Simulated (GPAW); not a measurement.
```xyz
13
Lattice="9.000 0.000 0.000 0.000 9.000 0.000 0.000 0.000 29.095" Properties=species:S:1:pos:R:3 subject="Ballistic transport through a Fe chain with one P atom in line, from relaxation to T(E)" method="GPAW LCAO, PAW setups; Landauer transmission from Green's functions with principal layers (ASE), zero bias (and 2 further levels or steps)" program="GPAW 26.7.0" settings_of_one_run="DZP basis, PBE, grid spacing 0.18 Å, smearing width 0.1 eV, energies (-2, 2, 0.025) eV, broadening 0.0001 eV, 1×1×3 SCF mesh, 17 k-points along the leads, period 6.78 Å, temperature 300 K, bias (0.1, 0.2, 0.5, 1, 1.5, 2) V, collinear spin, starting moments on Fe, summing to 36 μB" cost="7 runs, 51 min in all on 1 thread of Arm Neoverse V1, shared host (the runs of this entry)" notes="The leads kept an estimated spacing and the cell its length, so the junction may be under some tension or compression. The geometry comes from the orbital basis, which tends to overbind, and kept the symmetry of the start, so a structure of lower symmetry may lie lower. The currents use the zero-bias T(E) throughout, which holds only while the bias is small against the distance to the nearest feature. One magnetic start was tried; another order may lie lower." conductance="1.50 G₀" transmission_at_the_fermi_level_mean_of_the_spins="1.50"
Fe    4.500    4.500    1.130
Fe    4.500    4.500    3.390
Fe    4.500    4.500    5.650
Fe    4.500    4.500    7.910
Fe    4.500    4.500   10.170
Fe    4.500    4.500   12.415
P     4.500    4.500   14.548
Fe    4.500    4.500   16.680
Fe    4.500    4.500   18.925
Fe    4.500    4.500   21.185
Fe    4.500    4.500   23.445
Fe    4.500    4.500   25.705
Fe    4.500    4.500   27.965
```

[Logs are printed without paths, hosts, clocks, repeated set-up lines and the standing remarks that a program may print on its own settings, such as how far it seeks lower states.]

[Hosts, paths, dates, database ids (printed as entryN), source tags and the programs' standing remarks are cut or masked in the printed files.]
